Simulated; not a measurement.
# Stretching the linear Zr chain

Does stretching change the magnetism or the channel count of the linear Zr chain?

Calculated with an electronic-structure code; DFT PBE, plane waves, PAW; relaxation of a chain's period, in the first sound run; inputs show where later runs differ.

**1. Starting point**

The cell holds 1 atom: 1 Zr. Its edges and angles: a = 7.500 Å, b = 7.500 Å, c = 3.255 Å, α = 90.0°, β = 90.0°, γ = 90.0°. Vacuum lies along a and b. The structure's axis is c.

**2. The relaxed wire**

Band widths follow the bond lengths, so the chain is relaxed first. The atoms and the third cell vector are free; the box across stays fixed as vacuum. Moments are seeded so that a magnetic state can form if it lies lower. A Fermi-Dirac smearing is set since the result may be a metal. The pressure printed is a third of the stress's trace over the whole box, vacuum included; only the stress along the axis is relaxed.

Contents of input.yaml:

```yaml
crystal:
  lattice:
    - [7.5, 0.0, 0.0]
    - [0.0, 7.5, 0.0]
    - [0.0, 0.0, 3.255]
  atoms:
    - { symbol: Zr, position: [0.5, 0.5, 0.0], spin: 1.0 }
magnetization:
  spin_polarized: true
kpoints:
  mp_grid: { grid: [1, 1, 25] }
scf:
  occupations: { method: fermi_dirac, width: 0.05 }
hamiltonian:
  xc: pbe
relax:
  cell: { fix: [a, b, alpha, beta, gamma] }
  max_steps: 60
```

Command:

```bash
dft run input.yaml --threads 4 --pin off --max-ram 8192MiB --backend cpu --events-out ev --progress --plain --runs-dir out
```

Numbers of over 12 decimals in the logs are rounded to 6 here.

What it wrote:

```text
Engine: dft, aarch64-unknown-linux-gnu
Pseudopotentials: kind: paw
Pseudopotential: Zr, paw, valence charge 12, recommended cutoff 420 eV (normal), Zr.paw
Functional definition: PBE
  parameter kappa = 0.804
  parameter beta = 0.066725
  exchange = pbe_x(kappa = kappa, mu = beta*pi^2/3)
  correlation = pbe_c(beta = beta)
Crystal: 1 atoms, lattice volume = 183.094 Å³
Basis set: ecut = 420 eV, 3587 PW (Γ), exchange–correlation on 108×108×48 points (8 copies of the dense FFT grid, shifted against one another)
Bands: 11, of which v1, the nominal top of the filled ones, is band 6 counted from 1 (5 counted from 0)
Symmetry: 16 space group operations
Space group: P4/mmm (ITA 123), of the structure as read, at distance tolerance 5.7e-5 Å
Magnetic group: BNS 123.339 (UNI 999), of the structure as read, at distance tolerance 5.7e-5 Å
k-points: 13 of 25
Non-local potential: Zr, projectors of the file, l = 0: 3, l = 1: 2, l = 2: 2, l = 3: 2
PAW form: soft (Blöchl's): semilocal exchange-correlation on the pseudo side does not see the compensation charge
PAW one-centre angular grid: Zr, 590 points (default); XC on 64 Gauss nodes
Initial density: superposition of atomic densities (neutral atoms: chi_scale 0, normalization atom)
Starting moments: Σ|m| = 1 μB on 1 of 1 site
Initial wavefunctions: pseudopotential atomic-orbital guess
Functional: x = pbe(κ = 0.804, μ = 0.219515), c = pbe(β = 0.066725)
SCF iter   1: F=—  HF=-4179.310605 eV  |F-HF|=—  |Δ(HF+E_count)|=         —  Δρ=9.31e-3 (↑9.31e-3 ↓9.03e-3)  dr2=1.24e0  dr2_m=3.86e-3  M=1.145 μB ∫|m|=1.145 μB  β_m=0.30  ethr=3.10e-3  ⟨swp⟩=4.5  Hψ=1551  notcnv=0
Mixer restart at iter 1: flushing history
preconditioner: auto → LDOS  [metal: Δε(μ)=0.006 eV  Ē_g=2.246 eV  σ=0.050 eV  W_gap=0.03  n_scr=12 (ndim 8)  ℏωp=5.5 eV  f_vac=0.510  D(μ)=6.09/eV (n_scr^D=42)]
spin=Collinear: LDOS preconditioning applied to the charge; magnetization (m = ρ↑ − ρ↓) channel mixes plain (no charge-response kernel on spin).
SCF iter   2: F=—  HF=-4179.272449 eV  |F-HF|=—  |Δ(HF+E_count)|=   3.82e-2  Δρ=6.19e-3 (↑6.19e-3 ↓6.12e-3)  dr2=5.94e-1  dr2_m=2.60e-3  M=1.190 μB ∫|m|=1.190 μB  β_m=0.58  ethr=3.10e-3  ⟨swp⟩=2.0  Hψ=570  notcnv=0
SCF iter   3: F=—  HF=-4179.201254 eV  |F-HF|=—  |Δ(HF+E_count)|=   7.12e-2  Δρ=3.08e-3 (↑3.08e-3 ↓2.78e-3)  dr2=4.25e-2  dr2_m=3.55e-3  M=1.386 μB ∫|m|=1.386 μB  β_m=0.79  ethr=3.10e-3  ⟨swp⟩=2.0  Hψ=489  notcnv=0
SCF iter   4: F=—  HF=-4179.318629 eV  |F-HF|=—  |Δ(HF+E_count)|=         —  Δρ=4.63e-3 (↑4.63e-3 ↓4.18e-3)  dr2=1.36e-2  dr2_m=2.86e-2  M=1.996 μB ∫|m|=1.996 μB  β_m=0.79  ethr=3.54e-4  ⟨swp⟩=2.7  Hψ=562  notcnv=0
Mixer restart at iter 4: flushing history
SCF iter   5: F=—  HF=-4179.371037 eV  |F-HF|=—  |Δ(HF+E_count)|=   5.24e-2  Δρ=5.83e-3 (↑5.80e-3 ↓5.83e-3)  dr2=2.68e-2  dr2_m=4.98e-2  M=2.582 μB ∫|m|=2.582 μB  β_m=0.34  ethr=1.13e-4  ⟨swp⟩=3.0  Hψ=567  notcnv=0
SCF iter   6: F=-4179.416035 eV  HF=-4179.405253 eV  |F-HF|=1.08e-2  |Δ(HF+E_count)|=   3.42e-2  Δρ=3.22e-3 (↑3.22e-3 ↓3.13e-3)  dr2=1.03e-2  dr2_m=1.49e-2  M=2.801 μB ∫|m|=2.801 μB  β_m=0.77  ethr=1.13e-4  ⟨swp⟩=2.5  Hψ=567  notcnv=0
SCF iter   7: F=-4179.423148 eV  HF=-4179.420174 eV  |F-HF|=2.97e-3  |Δ(HF+E_count)|=   1.49e-2  Δρ=1.26e-3 (↑1.26e-3 ↓9.56e-4)  dr2=2.66e-3  dr2_m=1.58e-3  M=2.863 μB ∫|m|=2.863 μB  β_m=0.89  ethr=8.60e-5  ⟨swp⟩=2.8  Hψ=586  notcnv=0
SCF iter   8: F=-4179.425412 eV  HF=-4179.424574 eV  |F-HF|=8.38e-4  |Δ(HF+E_count)|=   4.40e-3  Δρ=9.84e-4 (↑9.84e-4 ↓8.74e-4)  dr2=8.57e-4  dr2_m=1.20e-3  M=2.893 μB ∫|m|=2.893 μB  β_m=0.94  ethr=2.21e-5  ⟨swp⟩=2.3  Hψ=467  notcnv=0
SCF iter   9: F=-4179.426600 eV  HF=-4179.426514 eV  |F-HF|=8.57e-5  |Δ(HF+E_count)|=   1.94e-3  Δρ=4.82e-4 (↑4.82e-4 ↓3.61e-4)  dr2=2.04e-4  dr2_m=2.42e-4  M=2.923 μB ∫|m|=2.923 μB  β_m=0.97  ethr=7.14e-6  ⟨swp⟩=2.0  Hψ=509  notcnv=0
SCF iter  10: F=-4179.426807 eV  HF=-4179.426763 eV  |F-HF|=4.41e-5  |Δ(HF+E_count)|=   2.49e-4  Δρ=2.13e-4 (↑2.13e-4 ↓1.60e-4)  dr2=6.79e-5  dr2_m=4.88e-5  M=2.938 μB ∫|m|=2.938 μB  β_m=0.90  ethr=1.70e-6  ⟨swp⟩=2.0  Hψ=509  notcnv=0
SCF iter  11: F=-4179.426847 eV  HF=-4179.426841 eV  |F-HF|=6.17e-6  |Δ(HF+E_count)|=   7.84e-5  Δρ=5.92e-5 (↑5.92e-5 ↓4.68e-5)  dr2=5.35e-6  dr2_m=3.88e-6  M=2.935 μB ∫|m|=2.935 μB  β_m=0.95  ethr=5.66e-7  ⟨swp⟩=2.5  Hψ=431  notcnv=0
SCF iter  12: F=-4179.426850 eV  HF=-4179.426850 eV  |F-HF|=2.32e-8  |Δ(HF+E_count)|=   9.20e-6  Δρ=3.49e-5 (↑3.33e-5 ↓3.49e-5)  dr2=1.55e-6  dr2_m=1.54e-6  M=2.933 μB ∫|m|=2.933 μB  β_m=0.98  ethr=4.46e-8  ⟨swp⟩=2.5  Hψ=473  notcnv=0
SCF iter  13: F=-4179.426851 eV  HF=-4179.426851 eV  |F-HF|=5.71e-10  |Δ(HF+E_count)|=   1.05e-6  Δρ=7.11e-6 (↑5.57e-6 ↓7.11e-6)  dr2=3.98e-8  dr2_m=5.56e-8  M=2.933 μB ∫|m|=2.933 μB  β_m=0.99  ethr=1.29e-8  ⟨swp⟩=2.3  Hψ=433  notcnv=0
SCF iter  14: F=-4179.426851 eV  HF=-4179.426851 eV  |F-HF|=2.63e-9  |Δ(HF+E_count)|=   3.40e-8  Δρ=1.34e-6 (↑6.94e-7 ↓1.34e-6)  dr2=2.45e-9  dr2_m=1.30e-9  M=2.933 μB ∫|m|=2.933 μB  β_m=0.99  ethr=3.32e-10  ⟨swp⟩=2.0  Hψ=461  notcnv=0
SCF iter  15: F=-4179.426851 eV  HF=-4179.426851 eV  |F-HF|=4.56e-10  |Δ(HF+E_count)|=   4.77e-9  Δρ=2.53e-7 (↑2.53e-7 ↓1.93e-7)  dr2=9.25e-11  dr2_m=5.96e-11  M=2.933 μB ∫|m|=2.933 μB  ethr=2.04e-11  ⟨swp⟩=1.7  Hψ=895  notcnv=0
at 1 of the mixer's solves, the last at iteration 5, it left a direction of its history that read negative out of its fit and stepped the other way along it
SCF 1 converged in 15 iterations: F = -4179.426851 eV  dr2 = 9.25e-11
  greatest PAW one-centre occupation: 0.998 electrons in one spin orbital (limit 2), on the Zr atom at site 0 (counted from 0), in its partial waves of l = 0
relax step   1: F+E_penalty+E_count = -4179.42685138 eV  Δ(F+E_penalty+E_count) = +0.000e0 eV  max|allowed force component| = 0.000e0 eV/Å  Δτ_max = 0.0000 Å  P = -1.193 GPa  Ω = 183.094 Å³  fix = [a, b, alpha, beta, gamma]  reactions: a -0.333, b -0.333 GPa  (15 SCF iters, dr2 threshold 1.00e-7 eV, accepted)
Crystal: 1 atoms, lattice volume = 174.396 Å³
Basis set: ecut = 420 eV, 3427 PW (Γ), exchange–correlation on 108×108×48 points (8 copies of the dense FFT grid, shifted against one another)
Initial density: handed on by an earlier stage of this run
Starting moments: Σ|m| = 1 μB on 1 of 1 site; this step starts from the density that it was given
Initial wavefunctions: those handed on with the density
iter 1 solved again at ethr=1.31e-4 eV; its pass at ethr=3.10e-3 eV (dr2=1.57e-2 eV) is discarded
[...]
iter 13 did not close the SCF: its close was put off for a magnetic moment that had not settled (scf_convergence_deferred on its scf_iter line)
SCF iter  13: F=-4179.784827 eV  HF=-4179.784827 eV  |F-HF|=4.21e-10  |Δ(HF+E_count)|=   2.81e-8  Δρ=6.39e-7 (↑6.39e-7 ↓5.20e-7)  dr2=7.32e-10  dr2_m=3.18e-10  M=0.694 μB ∫|m|=0.694 μB  β_m=0.91  ethr=1.44e-10  ⟨swp⟩=1.7  Hψ=890  notcnv=0
SCF iter  14: F=-4179.784827 eV  HF=-4179.784827 eV  |F-HF|=2.00e-10  |Δ(HF+E_count)|=   1.00e-9  Δρ=1.99e-7 (↑1.99e-7 ↓1.34e-7)  dr2=4.78e-11  dr2_m=2.73e-11  M=0.694 μB ∫|m|=0.694 μB  ethr=6.10e-12  ⟨swp⟩=1.0  Hψ=884  notcnv=0
SCF 3 converged in 14 iterations: F = -4179.784827 eV  dr2 = 4.78e-11
  greatest PAW one-centre occupation: 0.997 electrons in one spin orbital (limit 2), on the Zr atom at site 0 (counted from 0), in its partial waves of l = 0
relax step   3: F+E_penalty+E_count = -4179.78482699 eV  Δ(F+E_penalty+E_count) = -2.154e-1 eV  max|allowed force component| = 0.000e0 eV/Å  Δτ_max = 0.0000 Å  P = -1.808 GPa  Ω = 165.470 Å³  energy of the carried Pulay correction = +2.492e-4 eV  fix = [a, b, alpha, beta, gamma]  reactions: a -0.457, b -0.457 GPa  (14 SCF iters, dr2 threshold 1.00e-7 eV, accepted)
[...]
relax step   4: F+E_penalty+E_count = -4180.01221726 eV  Δ(F+E_penalty+E_count) = -2.274e-1 eV  max|allowed force component| = 0.000e0 eV/Å  Δτ_max = 0.0000 Å  P = -1.495 GPa  Ω = 156.544 Å³  energy of the carried Pulay correction = +3.849e-4 eV  fix = [a, b, alpha, beta, gamma]  reactions: a -0.478, b -0.478 GPa  (9 SCF iters, dr2 threshold 1.00e-7 eV, accepted)
[...]
relax step   5: F+E_penalty+E_count = -4180.16132488 eV  Δ(F+E_penalty+E_count) = -1.491e-1 eV  max|allowed force component| = 0.000e0 eV/Å  Δτ_max = 0.0000 Å  P = -0.855 GPa  Ω = 147.618 Å³  energy of the carried Pulay correction = +5.276e-4 eV  fix = [a, b, alpha, beta, gamma]  reactions: a -0.489, b -0.489 GPa  (10 SCF iters, dr2 threshold 1.00e-7 eV, accepted)
[...]
relax step   6: F+E_penalty+E_count = -4180.17805456 eV  Δ(F+E_penalty+E_count) = -1.673e-2 eV  max|allowed force component| = 0.000e0 eV/Å  Δτ_max = 0.0000 Å  P = +0.001 GPa  Ω = 140.329 Å³  energy of the carried Pulay correction = +6.498e-4 eV  fix = [a, b, alpha, beta, gamma]  reactions: a -0.493, b -0.493 GPa  (10 SCF iters, dr2 threshold 1.00e-7 eV, accepted)
[...]
relax step   7: F+E_penalty+E_count = -4180.18568050 eV  Δ(F+E_penalty+E_count) = -7.626e-3 eV  max|allowed force component| = 0.000e0 eV/Å  Δτ_max = 0.0000 Å  P = -0.321 GPa  Ω = 142.792 Å³  energy of the carried Pulay correction = +6.079e-4 eV  fix = [a, b, alpha, beta, gamma]  reactions: a -0.494, b -0.494 GPa  (10 SCF iters, dr2 threshold 1.00e-7 eV, accepted)
Basis set: ecut = 420 eV, 2809 PW (Γ), exchange–correlation on 108×108×36 points (8 copies of the dense FFT grid, shifted against one another)
Initial wavefunctions: pseudopotential atomic-orbital guess (no wavefunctions were taken with the density)
iter 1 solved again at ethr=1.11e-7 eV; its pass at ethr=3.10e-3 eV (dr2=1.33e-5 eV) is discarded
SCF iter   1: F=—  HF=-4180.185421 eV  |F-HF|=—  |Δ(HF+E_count)|=         —  Δρ=2.66e-5 (↑2.66e-5 ↓2.31e-5)  dr2=3.14e-7  dr2_m=2.66e-8  M=0.545 μB ∫|m|=0.545 μB  β_m=0.65  ethr=1.11e-7  ⟨swp⟩=3.5  Hψ=2549  notcnv=0
preconditioner: auto → LDOS  [metal: Δε(μ)=0.057 eV  Ē_g=3.253 eV  σ=0.050 eV  W_gap=0.28  n_scr=8 (ndim 8)  ℏωp=6.2 eV  f_vac=0.535  D(μ)=2.67/eV (n_scr^D=12)]
spin=Collinear: LDOS preconditioning applied to the charge; magnetization (m = ρ↑ − ρ↓) channel mixes plain (no charge-response kernel on spin).
SCF iter   2: F=—  HF=-4180.185422 eV  |F-HF|=—  |Δ(HF+E_count)|=   1.32e-6  Δρ=9.28e-6 (↑9.28e-6 ↓8.04e-6)  dr2=3.72e-8  dr2_m=4.13e-9  M=0.545 μB ∫|m|=0.545 μB  β_m=0.63  ethr=2.61e-9  ⟨swp⟩=2.3  Hψ=440  notcnv=0
SCF iter   3: F=—  HF=-4180.185422 eV  |F-HF|=—  |Δ(HF+E_count)|=   1.40e-7  Δρ=8.25e-7 (↑8.25e-7 ↓8.12e-7)  dr2=9.74e-10  dr2_m=2.65e-10  M=0.545 μB ∫|m|=0.545 μB  β_m=0.71  ethr=3.10e-10  ⟨swp⟩=2.5  Hψ=435  notcnv=0
SCF iter   4: F=—  HF=-4180.185422 eV  |F-HF|=—  |Δ(HF+E_count)|=   1.15e-9  Δρ=2.61e-7 (↑2.61e-7 ↓2.29e-7)  dr2=1.45e-10  dr2_m=5.20e-11  M=0.545 μB ∫|m|=0.545 μB  β_m=0.86  ethr=8.11e-12  ⟨swp⟩=2.7  Hψ=432  notcnv=0
SCF iter   5: F=—  HF=-4180.185422 eV  |F-HF|=—  |Δ(HF+E_count)|=  2.09e-10  Δρ=1.39e-7 (↑1.39e-7 ↓5.54e-8)  dr2=2.16e-11  dr2_m=7.74e-12  M=0.545 μB ∫|m|=0.545 μB  β_m=0.93  ethr=1.20e-12  ⟨swp⟩=2.0  Hψ=414  notcnv=0
SCF iter   6: F=-4180.185422 eV  HF=-4180.185422 eV  |F-HF|=5.46e-12  |Δ(HF+E_count)|=  5.28e-11  Δρ=6.74e-8 (↑6.74e-8 ↓1.75e-8)  dr2=5.37e-12  dr2_m=1.76e-12  M=0.545 μB ∫|m|=0.545 μB  ethr=1.00e-12  ⟨swp⟩=4.1  Hψ=1232  notcnv=0
SCF 8 converged in 6 iterations: F = -4180.185422 eV  dr2 = 5.37e-12
relax step   8: F+E_penalty+E_count = -4180.18542219 eV  Δ(F+E_penalty+E_count) = +2.583e-4 eV  max|allowed force component| = 0.000e0 eV/Å  Δτ_max = 0.0000 Å  P = -0.322 GPa  Ω = 142.792 Å³  fix = [a, b, alpha, beta, gamma]  reactions: a -0.495, b -0.495 GPa  stress off target by 2.42e-2 GPa on what of the cell is left free  SCF on the basis re-selected at this cell (its energy is not comparable with the rows above)  (6 SCF iters)
basis re-selected at this cell: Δ(F+E_penalty+E_count) = +2.583e-4 eV, ΔP = -0.001 GPa vs the last step (what re-selecting the basis moved, of the pressure what is left beyond the Pulay correction that the steps carried, after the strain that the cell walked since its last selection, with what the two solves' SCF thresholds leave and, on support functions, any second-order correction that the steps lacked; it is no measure of the basis error at this ecutwfc). The dense FFT grid was sized anew with the basis: this SCF ran on 54×54×18 points, the steps before it on 54×54×24, so part of this shift can come from that change (see relax.cell in the input reference). [rest of the remark cut]
SCF converged after 6 iterations
Magnetization: 0.5451 μB (6.2726 up, 5.7274 down)
Absolute magnetization: 0.5452 μB (∫|ρ↑−ρ↓|, with the PAW one-centre terms)
Spin contamination: 0.0008 ħ² per cell (⟨S²⟩ above its minimum at these occupations)
Per-site moments (μB) at R_I (Å): [(0.236283, 1.047145)]
Free energy (F): -4180.185422 eV
Harris-Foulkes:  -4180.185422 eV  (|F-HF|=5.46e-12)
Internal energy: -4180.163360 eV  (E = F + TS)
E sigma→0 (E₀):  -4180.174391 eV
Entropy (-TS):   -0.022062 eV (-22.062 meV/atom)
Fermi energy:    -0.605294 eV
--- Per-component energies (eV) ---
  E_band       = -272.464864
  E_kinetic    = 332.224575
  E_local      = -1984.688600  (includes V_loc(G=0)·N_el)
  E_nonlocal   = 84.068562
  E_hartree    = 782.249244
  E_xc         = -158.550158
  E_vxc        = -186.774357  (∫ρ·V_xc dr)
  E_paw        = -2955.173924  (= ΣΔE_a)
  E_vpaw       = -81.793503  (= ΣTr[D̂ρ^β])
  E_aug_tail   = 0.000027  (compensation charges beyond the density's cutoff)
  E_ewald      = -280.293085
  E_smearing   = -0.022062  (= −TS)
  E_closure    = 0.000000  (closes the sum)
  Σ components = -4180.185422   (vs F -4180.185422, Δ=0.00e0)
--- Forces (eV/Å), atoms counted from 1 ---
  atom   1  Zr     0.00000000     0.00000000     0.00000000
  max |Σ_I F_I| component: 5.05e-29 eV/Å
--- Stress (GPa, compression-positive) ---
       -0.494569       0.000000       0.000000
        0.000000      -0.494569       0.000000
        0.000000       0.000000       0.024182
  P = ⅓ Tr σ = -0.3217 GPa (-3.217 kbar)
--- Relaxed structure (7 steps of the walk, 7 accepted, 1 SCFs on fresh bases) ---
  F+E_penalty+E_count = -4180.18542219 eV   max|allowed force component| = 0.000e0 eV/Å   (the final SCF, on the basis selected at the relaxed cell)
  cell:  # Å, volume = 142.7924 Å³
    - [7.5, 0.0, 0.0]
    - [0.0, 7.5, 0.0]
    - [0.0, 0.0, 2.538532]
  atoms:
    - { symbol: Zr, position: [0.5, 0.5, 0.0] }
```

The job ended after 10 s (4 threads of Arm Neoverse V2, shared host; peak memory 0.44 GiB; 37 s of CPU time).

The steps of the relaxation:

```tsv
step	energy less that of the first step (eV)	largest force component (eV/Å)	pressure (GPa)	volume (Å³)
1	0.0000	0.0000	-1.19	183.09
2	-0.1426	0.0000	-0.97	174.40
3	-0.3580	0.0000	-1.81	165.47
4	-0.5854	0.0000	-1.50	156.54
5	-0.7345	0.0000	-0.85	147.62
6	-0.7512	0.0000	0.00	140.33
7	-0.7588	0.0000	-0.32	142.79
8*	-0.7586	0.0000	-0.32	142.79
```

Relaxation steps marked * repeat the geometry before them on a plane-wave basis chosen anew for their cell, so energy and pressure can jump there.

```tsv
cell as run	before	after	change
c (Å)	3.255	2.539	-22.0 %
```

Final coordinates:

```xyz
1
Lattice="7.5000 0.0000 0.0000 0.0000 7.5000 0.0000 0.0000 0.0000 2.5385" Properties=species:S:1:pos:R:3
Zr    3.7500    3.7500    0.0000
```

This step gave:

```yaml
energy_at_zero_smearing: -4180.1744 eV
total_moment: 0.5451 μB
absolute_moment: 0.5452 μB
cell_length_along_the_wire: 2.539 Å
```

Site moment by atom:

```tsv
atom	site moment (μB)
Zr1	0.236
```

The cell's length comes to 2.539 Å with an absolute moment of 0.55 μB a cell. That is -22 % against the start, more than a small adjustment.

The cell shrank by 22.0 % in its periodic edges.

(Part 1 of 3 ends here.)

[Logs are printed without paths, hosts, clocks, repeated set-up lines and the standing remarks that a program may print on its own settings, such as how far it seeks lower states.]

[Hosts, paths, dates, database ids (printed as entryN), source tags and the programs' standing remarks are cut or masked in the printed files.]
